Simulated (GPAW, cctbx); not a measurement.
# NaTl2SbBr6: deformation density and structure factors from DFT

Question: by how much does bonding change the X-ray structure factors of NaTl2SbBr6, how firmly does DFT give the change, and what does a routine refinement make of it?

The start was made by putting kin elements into a known structure type; the compound need not exist, or be stable, in this form. All numbers below are calculated.

### 1. Relax the structure

The density hangs on the geometry, so cell and atoms are relaxed first, with the symmetry held. The cutoff is set higher than for the density because stress converges slowly with plane waves.

Settings: GPAW 26.7.0, PBE, 570 eV, 3×3×3 k-points, Fermi–Dirac width 0.05 eV, BFGS to 0.03 eV/Å.

```text
cell
1.0
     0.000000000    5.435500000    5.435500000
     5.435500000    0.000000000    5.435500000
     5.435500000    5.435500000    0.000000000
Tl Sb Br Na
2 1 6 1
Direct
0.250000000 0.250000000 0.250000000
0.750000000 0.750000000 0.750000000
0.000000000 0.000000000 0.000000000
0.751400000 0.751400000 0.248600000
0.751400000 0.248600000 0.751400000
0.248600000 0.751400000 0.248600000
0.248600000 0.751400000 0.751400000
0.248600000 0.248600000 0.751400000
0.751400000 0.248600000 0.248600000
0.500000000 0.500000000 0.500000000
```

```console
$ OMP_NUM_THREADS=1 mpirun -n 4 gpaw python run.py > gpaw.log
```

```text
BFGS:    0      -28.672623        0.663243
BFGS:    1      -28.700476        0.630311
BFGS:    2      -28.829906        0.375216
BFGS:    3      -28.848842        0.351550
...
BFGS:    6      -29.032147        0.266571
BFGS:    7      -29.054110        0.076838
BFGS:    8      -29.056073        0.009009
cell  8.0253 8.0253 8.0253  60.00 60.00 60.00
volume 365.491 A^3, largest force 0.005 eV/A, largest stress 0.04 GPa
```

The cell moved far, while the k-mesh and basis were chosen for the start, so the final shape may be somewhat biased.

After 8 steps the volume has changed by +13.8 % and the energy by -0.383 eV; the largest stress left is 0.04 GPa. It took 2.1 min on 4 cores of Intel(R) Xeon(R) 6975P-C (Granite Rapids) (shared host), peak memory 1.9 GiB.

Relaxed structure: Fm-3m (no. 225), a = 11.3496 Å, b = 11.3496 Å, c = 11.3496 Å, α = 90.00°, β = 90.00°, γ = 90.00°.

| atom | mult. | x | y | z |
| --- | --- | --- | --- | --- |
| Tl1 | 8 | 1/4 | 3/4 | 3/4 |
| Sb1 | 4 | 0 | 0 | 0 |
| Br1 | 24 | 0 | 0 | 0.7534 |
| Na1 | 4 | 1/2 | 0 | 0 |

### 2. Density and charge transfer

X-rays see the whole electron density, so the PAW density is rebuilt with its core regions. Subtracting spherical free atoms from the same code cancels the cores and leaves the deformation density Δρ, the part due to bonding.

Settings: PBE, 450 eV, 3×3×3 k-points, Fermi–Dirac width 0.05 eV; primitive cell of 10 atoms.

```console
$ OMP_NUM_THREADS=1 mpirun -n 4 gpaw python run.py > gpaw.log
```

```text
|iter:   1|       0s |  -30.734779 | +0.04 |       |
|iter:   2|       0s |  -30.328649 | -1.56 | -1.24 |
|iter:   3|       1s |  -29.008453 | -1.14 | -1.29 |
...
|iter:   8|       5s |  -28.934880c| -6.31 | -3.85 |
|iter:   9|       5s |  -28.934880c| -7.17 | -4.62c|
|iter:  10|       6s |  -28.934880c| -7.57c| -5.16c|
```

```text
grid (80, 80, 80)  electrons 434.000  moved by bonding 1.858 e
deformation density beyond 0.5 A of the nuclei: max 0.056, min -0.059 e/A^3
atom        x       y       z   Voronoi charge  moment
Tl1    0.2500  0.2500  0.2500      0.455       0.00
Tl2    0.7500  0.7500  0.7500      0.455       0.00
Sb3    0.0000  0.0000  0.0000      0.447       0.00
Br4    0.7534  0.7534  0.2466     -0.253       0.00
Br5    0.7534  0.2466  0.7534     -0.253       0.00
Br6    0.2466  0.7534  0.2466     -0.253       0.00
Br7    0.2466  0.7534  0.7534     -0.253       0.00
Br8    0.2466  0.2466  0.7534     -0.253       0.00
Br9    0.7534  0.2466  0.2466     -0.253       0.00
Na10   0.5000  0.5000  0.5000      0.158       0.00
mean inner potential of superposed free atoms 10.916 V
total magnetic moment 0.000 muB
```

Deformation density in a plane through the shortest contact of the Sb atom at the origin, in 0.01 e/Å³ (clipped at ±99); x from -1.6 to 4.4 Å, y from 2.4 down to -2.4 Å:

```text
  1   2   2  -2   .  -2   2   2   1   0   0   0   0   0   0   1
  0   1   2   2   1   2   2   1   0   0   0   0   0   0   0   1
  0   0   1   4   5   4   1   0   0   0   1   1   1   0   0   0
  0  -1  -2   0   1   0  -2  -2   0   1   2   2   2   1   0   0
  1  -2  -5  -3   0  -3  -5  -2   1   2   2   3   3   2   1   0
  4   0  -3   0   .   0  -3   0   4   2  -2   .   0   1   1   0
  5   1   0   .   .   .   0   1   5   1   .   .   .   0   2   0
  4   0  -3   0   .   0  -3   0   4   2  -2   .   0   1   1   0
  1  -2  -5  -3   0  -3  -5  -2   1   2   2   3   3   2   1   0
  0  -2  -2   0   1   0  -2  -1   0   1   2   2   2   1   0   0
  0   0   1   4   5   4   1   0   0   0   1   1   1   0   0   0
  0   1   2   2   1   2   2   1   0   0   0   0   0   0   0   1
  1   2   2  -2   .  -2   2   2   1   0   0   0   0   0   0   1
```

Atoms in or within 0.15 Å of the plane: Sb (0.0, 0.0), Br (2.8, 0.0) Å. Dots mark points within about 0.45 Å of a nucleus; large values next to them are atomic features.

Br gains most (-0.25 e) and Tl loses most (+0.46 e); Br is the most electronegative element, but the order of the others doesn't follow electronegativity. Such charges fall far short of formal ones, since overlapping free atoms already put density on their neighbours. Along the shortest contact from the Sb atom at the map's origin, Sb–Br at 2.80 Å, Δρ is +0.04 e/Å³ at the midpoint and highest, +0.06, 1.70 Å from Sb (points within 0.5 Å of a nucleus left out): little piles up between the atoms. At the midpoints of other shortest contacts it is +0.01 (Br–Na, 2.88 Å) e/Å³. Point values carry grid noise of about 0.01 e/Å³. The run needed 10 iterations, 19 s.

### 3. Structure factors

The Fourier components of Δρ, added to those of the free atoms, give the static X-ray structure factors; the Mott–Bethe relation turns them into the Fourier components V of the potential that fast electrons feel.

```text
static structure factors of the conventional cell: F in electrons, V (Mott-Bethe) in volts
   h  k  l      d  |F| table  |F| free   |F| DFT   change   |V| free  |V| DFT  change %
   1  1  1  6.5527   171.199   171.198   170.632   -0.566     0.922    0.998      8.3
   0  2  0  5.6748   125.177   124.846   123.164   -1.682     0.515    0.346    -32.9
   0  2  2  4.0127   569.592   569.460   566.421   -3.040     2.375    2.529      6.5
   1  3  1  3.4220   135.728   135.815   135.464   -0.351     0.667    0.680      1.9
   2  2  2  3.2763  1088.625  1088.703  1091.630    2.928     5.066    4.967     -1.9
   0  4  0  2.8374  1461.712  1461.956  1463.611    1.655     6.891    6.849     -0.6
   1  3  3  2.6038   107.802   107.953   107.742   -0.211     0.467    0.472      1.0
   0  4  2  2.5378   132.163   131.862   131.965    0.102     0.224    0.226      0.9
   2  4  2  2.3167   516.140   515.635   516.590    0.955     1.680    1.664     -1.0
   3  3  3  2.1842    84.395    84.550    84.336   -0.214     0.319    0.322      1.0
   1  5  1  2.1842   157.212   157.406   157.771    0.365     0.668    0.662     -0.8
   0  4  4  2.0063  1317.085  1316.812  1316.533   -0.280     5.264    5.268      0.1
   1  5  3  1.9184   133.202   133.352   133.415    0.062     0.515    0.515     -0.1
   2  4  4  1.8916   130.888   130.790   131.513    0.723     0.101    0.109      8.0
```

The largest X-ray change is -3.04 e on 022, 0.5 % of |F|. For electrons V goes as (Z − F)/g², so a change of F counts against Z − F, which is small at low angle and wherever the atoms' terms cancel: |V| of 020 moves by -32.9 % (0.52 to 0.35 V) against -1.3 % in |F|. The tabulated Hartree–Fock atoms differ from the free DFT atoms by up to 0.50 e, so the choice of reference atom matters too.

### 4. The functional ladder

The same geometry is run with other functionals, to see whether the bonding signal is larger than the spread between approximations. Free atoms are LDA for LDA and PBE otherwise; meta-GGAs and hybrids keep PBE cores. Any other changed setting is in the row's label.

| run | ΔF 022 (e) | ΔF 222 (e) | ΔF 020 (e) | q(Br) (e) | moved (e) | time |
| --- | --- | --- | --- | --- | --- | --- |
| PBE | -3.040 | +2.928 | -1.682 | -0.253 | 1.858 | 19 s |
| LDA | -2.982 | +2.400 | -1.578 | -0.241 | 1.716 | 18 s |
| r2SCAN | -3.231 | +3.308 | -1.675 | -0.273 | 2.064 | 37 s |
| PBE 150 eV (unsound) | -3.381 | +2.597 | -1.786 | -0.251 | 2.229 | 7.4 s |

At the base's settings ΔF(022) spans -3.231 to -2.982 e, a spread of 8 % of the PBE value; over the three listed reflections the spread is at most 31 %, so the sign holds and the size hangs on the functional. The run marked unsound (cutoff far too low) misses ΔF(022) by 0.341 e. Times are from shared hosts.

### 5. Refining ordinary atoms against data with bonding

Routine crystallography fits spherical atoms. To see the bias, intensities are simulated from tabulated atoms plus the DFT change ΔF, so that bonding alone can misfit (23972 reflections of the full sphere, merged to the counts below, to 0.4 Å, 1 % proportional noise plus counting noise, assumed isotropic U as listed, Δρ smeared by the mean U) and refined with cctbx over different ranges.

```csv
range,data,R1,GooF,U Tl1 (true 0.0031),U Sb1 (true 0.0037),U Br1 (true 0.0043),U Na1 (true 0.0062),largest shift (Å),"Δρ max, min (e/Å³)"
all data,665,0.0030,0.98,0.0031,0.0037,0.0043,0.0062,0.0001,"0.25, -0.33"
"low resolution, d > 0.84",95,0.0024,1.17,0.0031,0.0037,0.0044,0.0060,0.0000,"0.10, -0.18"
"high order, d < 0.75",538,0.0032,0.93,0.0031,0.0037,0.0043,0.0062,0.0001,"0.30, -0.29"
"occupancies free, d > 0.7",149,0.0025,1.12,0.0031,0.0037,0.0042,0.0061,0.0001,"0.11, -0.21"
```

With all data GooF is 0.98, so at this noise the bonding hardly shows; the top residual peak, near noise level, lies 0.70 Å from Tl and 3.55 Å from Br. No U is off by more than 3 s.u. at low resolution. With Tl1 held at 1 and the scale free, the other occupancies refine to Sb1 1.000(0.001), Br1 0.998(0.001) and Na1 0.998(0.006), within three s.u. of full.

### 6. Answer

Bonding moves 1.86 e in the primitive cell of NaTl2SbBr6 and changes the structure factors of the conventional cell in the table above by at most 3.04 e (022, 0.5 %), and among reflections above 2 % of the strongest by up to 1.3 % (020). The shortest bond, Sb–Br, has Δρ = +0.04 e/Å³ at its midpoint. At the base's settings ΔF(022) spans -3.231 to -2.982 e, a spread of 8 % of the PBE value; over the three listed reflections the spread is at most 31 %, so the sign holds and the size hangs on the functional. With all data GooF is 0.98, so at this noise the bonding hardly shows. Limits: static density, frozen cores, no spin–orbit coupling.

[Outputs are excerpts: Python notices, other lines and further rows are left out; steps that failed or that the build refused (PBEsol, TPSS) are not shown.]

[Logs are printed without paths, hosts, clocks, repeated set-up lines and the standing remarks that a program may print on its own settings, such as how far it seeks lower states.]
